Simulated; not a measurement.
# 1T-BiSCl bilayer (AA) in a perpendicular field, part 4 of 4

Aim: how the 1T-BiSCl bilayer (AA) screens a field along its normal, and what the field does to its bands. A positive field points along +c.

Plane-wave DFT, PBE-D3(BJ), built-in PAW (the session's first sound run).

So far, gap along the path (eV): step 3 (single point, field 0, PBE D3(BJ)) 1.58; step 7 (field 0.2 V/Å, PBE D3(BJ)) 1.74; step 8 (field 0.3 V/Å, PBE D3(BJ)) 1.70; step 10 (PBE spin-orbit, other threshold) 0.854; step 11 (PBE spin-orbit, field 0.1 V/Å) 0.975.

## Step 13: Varying the input: efield.amplitude = -0.3

This step: plane-wave DFT, PBE-D3(BJ), built-in PAW.

A run with a changed input: it repeats the earlier run at 0.05 V/Å with efield.amplitude from 0.05 to -0.3.

The input, input.yaml:

```yaml
crystal:
  lattice:
    - [4.0182708759, 0.0, 0.0]
    - [-2.0091354379, 3.4799246578, 0.0]
    - [0.0, 0.0, 27.203142656]
  atoms:
    - { symbol: Cl, position: [0.6666666667, 0.3333333333, 0.3308441276] }
    - { symbol: Bi, position: [0.0, 0.0, 0.3960467504] }
    - { symbol: S, position: [0.3333333333, 0.6666666667, 0.4488588545] }
    - { symbol: Cl, position: [0.6666666667, 0.3333333333, 0.551334982] }
    - { symbol: Bi, position: [0.0, 0.0, 0.6162348624] }
    - { symbol: S, position: [0.3333333333, 0.6666666667, 0.6691558724] }
kpoints:
  mp_grid: { grid: [12, 12, 1] }
  band_path:
    path: [[0, 0, 0], [0.5, 0, 0], [0.33333333, 0.33333333, 0], [0, 0, 0]]
    npoints: 16
hamiltonian:
  xc: pbe
  dispersion: d3bj
scf:
  occupations: { method: fermi_dirac, width: 0.05 }
  convergence: { dr2_threshold: 1.0e-10 }
efield:
  axis: 3
  dipole_correction: true
  ramp_position: 0.97
  ramp_width: 0.06
  amplitude: -0.3
output:
  write_potential: true
  write_density: true
  volumetric_format: npy
```

On the command line:

```
dft run input.yaml --threads 4 --pin off --max-ram 6144MiB --backend cpu --events-out ev --progress --plain --runs-dir out
```

Numbers of over 12 decimals in the logs are rounded to 6 here.

Output:

```text
[...]
Crystal: 6 atoms, lattice volume = 380.389 Å³
Basis set: ecut = 420 eV, 7459 PW (Γ)
Bands: 34, of which v1, the nominal top of the filled ones, is band 28 counted from 1 (27 counted from 0)
Symmetry: 6 space group operations
[...]
k-points: 19 of 144 (time reversal used)
[...]
SCF iter   1: F=—  HF=-28763.260007 eV  |F-HF|=—  |Δ(HF+E_count)|=         —  Δρ=2.62e-2  dr2=6.51e0  ethr=3.10e-3  p=-0.260 e·Å  D=-1.24e-1 V/Å  ΔV_dip=3.37 eV  dr2_dipole=8.16e-3  V_vac-E_F(+/−)=3.54/7.64 eV  ⟨swp⟩=9.9  Hψ=3100  notcnv=0
[...]
SCF iter  13: F=-28761.544815 eV  HF=-28761.544815 eV  |F-HF|=3.64e-11  |Δ(HF+E_count)|=  8.51e-10  Δρ=1.60e-7  dr2=8.76e-11  ethr=1.00e-12  p=-0.172 e·Å  D=-8.18e-2 V/Å  ΔV_dip=2.23 eV  dr2_dipole=8.22e-12  V_vac-E_F(+/−)=3.19/8.42 eV  ⟨swp⟩=9.9  Hψ=2599  notcnv=0
SCF 1 converged in 13 iterations: F = -28761.544815 eV  dr2 = 8.76e-11
[...]
SCF converged after 13 iterations
Free energy (F): -28761.544815 eV
[...]
Internal energy: -28761.544814 eV  (E = F + TS)
E sigma→0 (E₀):  -28761.544814 eV
Entropy (-TS):   -0.000000 eV (-0.000 meV/atom)
Fermi energy:    -0.579730 eV
Dipole field:    D = -0.081811 V/Å  (p = -0.171980 e·Å, saw-weighted, corrected)
Work function:   not extracted (applied field tilts the vacuum); planar V_es + V_field profile in the machine report
[...]
--- Band table (eV; the first three rows and the last of 19) ---
  k-point 0: bands = [... 24 lower, -2.3441, -2.2485, -2.2485, -1.4641, -0.0264, 0.5984, 1.3928, 1.3928, ... 2 higher]
  k-point 1: bands = [... 24 lower, -2.4445, -2.2719, -2.1090, -1.3397, 0.2060, 0.8677, 1.3545, 1.4991, ... 2 higher]
  k-point 2: bands = [... 24 lower, -2.4943, -2.3301, -2.0050, -1.2977, 0.6001, 1.2837, 1.5007, 1.7565, ... 2 higher]
  k-point 18: bands = [... 24 lower, -2.7675, -2.4453, -2.3072, -1.5453, 1.7955, 2.2718, 2.6588, 2.7234, ... 2 higher]
```

The job ended after 9.3 s (4 threads of Intel Xeon Platinum 8488C (Sapphire Rapids), shared host; peak memory 0.83 GiB).

Numbers from this step:

* dipole along the normal: -0.1720 e·Å
* gap along the path: 1.248 eV
* smallest direct gap along the path: 1.438 eV
* gap, the smaller of path and mesh: 1.248 eV

The electronic bands at the labelled points (eV, zero at the Fermi level of the run, which the smearing sets inside the gap):

```
  point  band 25  band 26  band 27  band 28  band 29  band 30  band 31  band 32
      Γ    -1.76    -1.67    -1.67    -0.88     0.55     1.18     1.97     1.97
halfway    -1.92    -1.82    -1.58    -0.86     1.32     2.07     2.59     2.61
      M    -2.23    -1.95    -1.88    -1.36     1.45     2.15     2.94     3.16
halfway    -2.19    -1.98    -1.70    -1.10     2.10     2.65     2.82     3.27
      K    -2.19    -1.87    -1.73    -0.97     2.38     2.85     3.24     3.30
halfway    -2.12    -1.82    -1.48    -0.79     1.90     2.15     2.61     2.80
      Γ    -1.76    -1.67    -1.67    -0.88     0.55     1.18     1.97     1.97
```

| quantity | this run | earlier run | difference |
| --- | --- | --- | --- |
| dipole along the normal (e·Å) | -0.1720 | 0.08226 | -0.25 |
| gap along the path (eV) | 1.248 | 1.630 | -0.38 |
| smallest direct gap along the path (eV) | 1.438 | 1.757 | -0.32 |

The applied field differs, and the slope found earlier predicts a dipole of -0.171 e·Å; this run gives -0.172 e·Å, in line with it.

Besides the dipole, what moves beyond 0.01 in its unit (for the dipole 0.5 % and 5e-5 e·Å): gap along the path (-0.381 eV) and smallest direct gap along the path (-0.32 eV).

## Step 14: The same run with other settings

Another changed input: it repeats the earlier run at 0.05 V/Å with basis.xc_grid to 3, scf.mixing.algorithm to broyden, scf.mixing.beta to 0.05 and kpoints.mp_grid.grid from [12, 12, 1] to [10, 10, 1].

Changes to input.yaml since step 13:

```diff
@@ -13,3 +13,3 @@
 kpoints:
-  mp_grid: { grid: [12, 12, 1] }
+  mp_grid: { grid: [10, 10, 1] }
   band_path:
@@ -23,2 +23,3 @@
   convergence: { dr2_threshold: 1.0e-10 }
+  mixing: { algorithm: broyden, beta: 0.05 }
 efield:
@@ -28,3 +29,3 @@
   ramp_width: 0.06
-  amplitude: -0.3
+  amplitude: 0.05
 output:
@@ -33 +34,3 @@
   volumetric_format: npy
+basis:
+  xc_grid: 3
```

Output:

```text
[...]
Crystal: 6 atoms, lattice volume = 380.389 Å³
Basis set: ecut = 420 eV, 7459 PW (Γ), exchange–correlation on 81×81×576 points (27 copies of the dense FFT grid, shifted against one another)
Bands: 34, of which v1, the nominal top of the filled ones, is band 28 counted from 1 (27 counted from 0)
Symmetry: 6 space group operations
[...]
k-points: 14 of 100 (time reversal used)
[...]
SCF iter   1: F=—  HF=-28763.220014 eV  |F-HF|=—  |Δ(HF+E_count)|=         —  Δρ=2.61e-2  dr2=6.53e0  ethr=3.10e-3  p=0.042 e·Å  D=2.00e-2 V/Å  ΔV_dip=-0.54 eV  dr2_dipole=3.90e-2  V_vac-E_F(+/−)=5.91/5.21 eV  ⟨swp⟩=9.4  Hψ=2410  notcnv=0
[...]
SCF iter  31: F=-28761.529111 eV  HF=-28761.529111 eV  |F-HF|=7.28e-12  |Δ(HF+E_count)|=  1.53e-10  Δρ=6.87e-8  dr2=2.80e-11  ethr=1.00e-12  p=0.082 e·Å  D=3.91e-2 V/Å  ΔV_dip=-1.06 eV  dr2_dipole=1.04e-12  V_vac-E_F(+/−)=5.88/5.70 eV  ⟨swp⟩=1.1  Hψ=1152  notcnv=0
SCF 1 converged in 31 iterations: F = -28761.529111 eV  dr2 = 2.80e-11
[...]
SCF converged after 31 iterations
Stability not checked: this state was not tested for a lower state beside it, because the mixer in use, unlike msr1, does not test its closes by its own steps (another_mixer; see scf.mixing.algorithm and scf.lower_state_search)
Free energy (F): -28761.529111 eV
[...]
Internal energy: -28761.529111 eV  (E = F + TS)
E sigma→0 (E₀):  -28761.529111 eV
Entropy (-TS):   -0.000000 eV (-0.000 meV/atom)
Fermi energy:    -0.546059 eV
Dipole field:    D = 0.039128 V/Å  (p = 0.082253 e·Å, saw-weighted, corrected)
Work function:   not extracted (applied field tilts the vacuum); planar V_es + V_field profile in the machine report
[...]
--- Band table (eV; the first three rows and the last of 14) ---
  k-point 0: bands = [... 24 lower, -2.4153, -2.4153, -2.0512, -1.5515, 0.2059, 0.4078, 1.6495, 1.6495, ... 2 higher]
  k-point 1: bands = [... 24 lower, -2.5843, -2.4539, -1.8096, -1.4399, 0.5387, 0.7763, 1.6059, 1.7986, ... 2 higher]
  k-point 2: bands = [... 24 lower, -2.6138, -2.5389, -1.7825, -1.4842, 0.9115, 1.2323, 1.9251, 2.1276, ... 2 higher]
  k-point 13: bands = [... 24 lower, -2.9283, -2.5689, -2.0733, -1.7074, 2.0192, 2.4160, 2.5395, 2.7970, ... 2 higher]
```

Elapsed: 11 s, on 4 threads; peak memory 0.94 GiB; 42 s of CPU time.

```csv
quantity,this run,earlier run,difference
dipole along the normal (e·Å),0.08225,0.08226,-4.7e-6
gap along the path (eV),1.630,1.630,7.3e-5
smallest direct gap along the path (eV),1.757,1.757,6.8e-5
```

Nothing in the table moves by 0.01 in its unit (for the dipole 0.5 % and 5e-5 e·Å). The run took 31 SCF cycles against 14.

The change did no harm here.

## Step 15: Summary of results

| Item | Value |
| --- | --- |
| gap without field | 1.58 eV |
| ionisation energy, upper face | 6.36 eV |
| electron affinity, upper face | 4.79 eV |
| step between the vacuum levels | -0.596 eV |
| equivalent conductor thickness, atoms held | 9.37 Å |
| largest split over 2k that stays linear in k at 0.1 V/Å | 1.42 eV Å |

What this shows: The induced dipole equals that of a perfect conductor 9.37 Å thick, while the outer atoms lie 9.20 Å apart; an out-of-plane ε follows only once a thickness t is chosen, by 1 − 1/ε = 9.37 Å / t. The two faces differ: the vacuum level above lies 0.60 eV lower than the one below. The gap goes from 1.58 eV to 1.70 eV at 0.3 V/Å. With the field reversed the gap is 1.52 eV at -0.05 V/Å. Semilocal functionals give gaps that are too small, and excitons are not included. The field series itself is without spin-orbit coupling.

[Logs are printed without paths, hosts, clocks, repeated set-up lines and the standing remarks that a program may print on its own settings, such as how far it seeks lower states.]

[Hosts, paths, dates, database ids (printed as entryN), source tags and the programs' standing remarks are cut or masked in the printed files.]

[Maps of the electrostatic potential energy from the program leave out the sawtooth potential of an applied field or a dipole correction, so their vacuum need not be flat; planar profiles and work functions include it.]
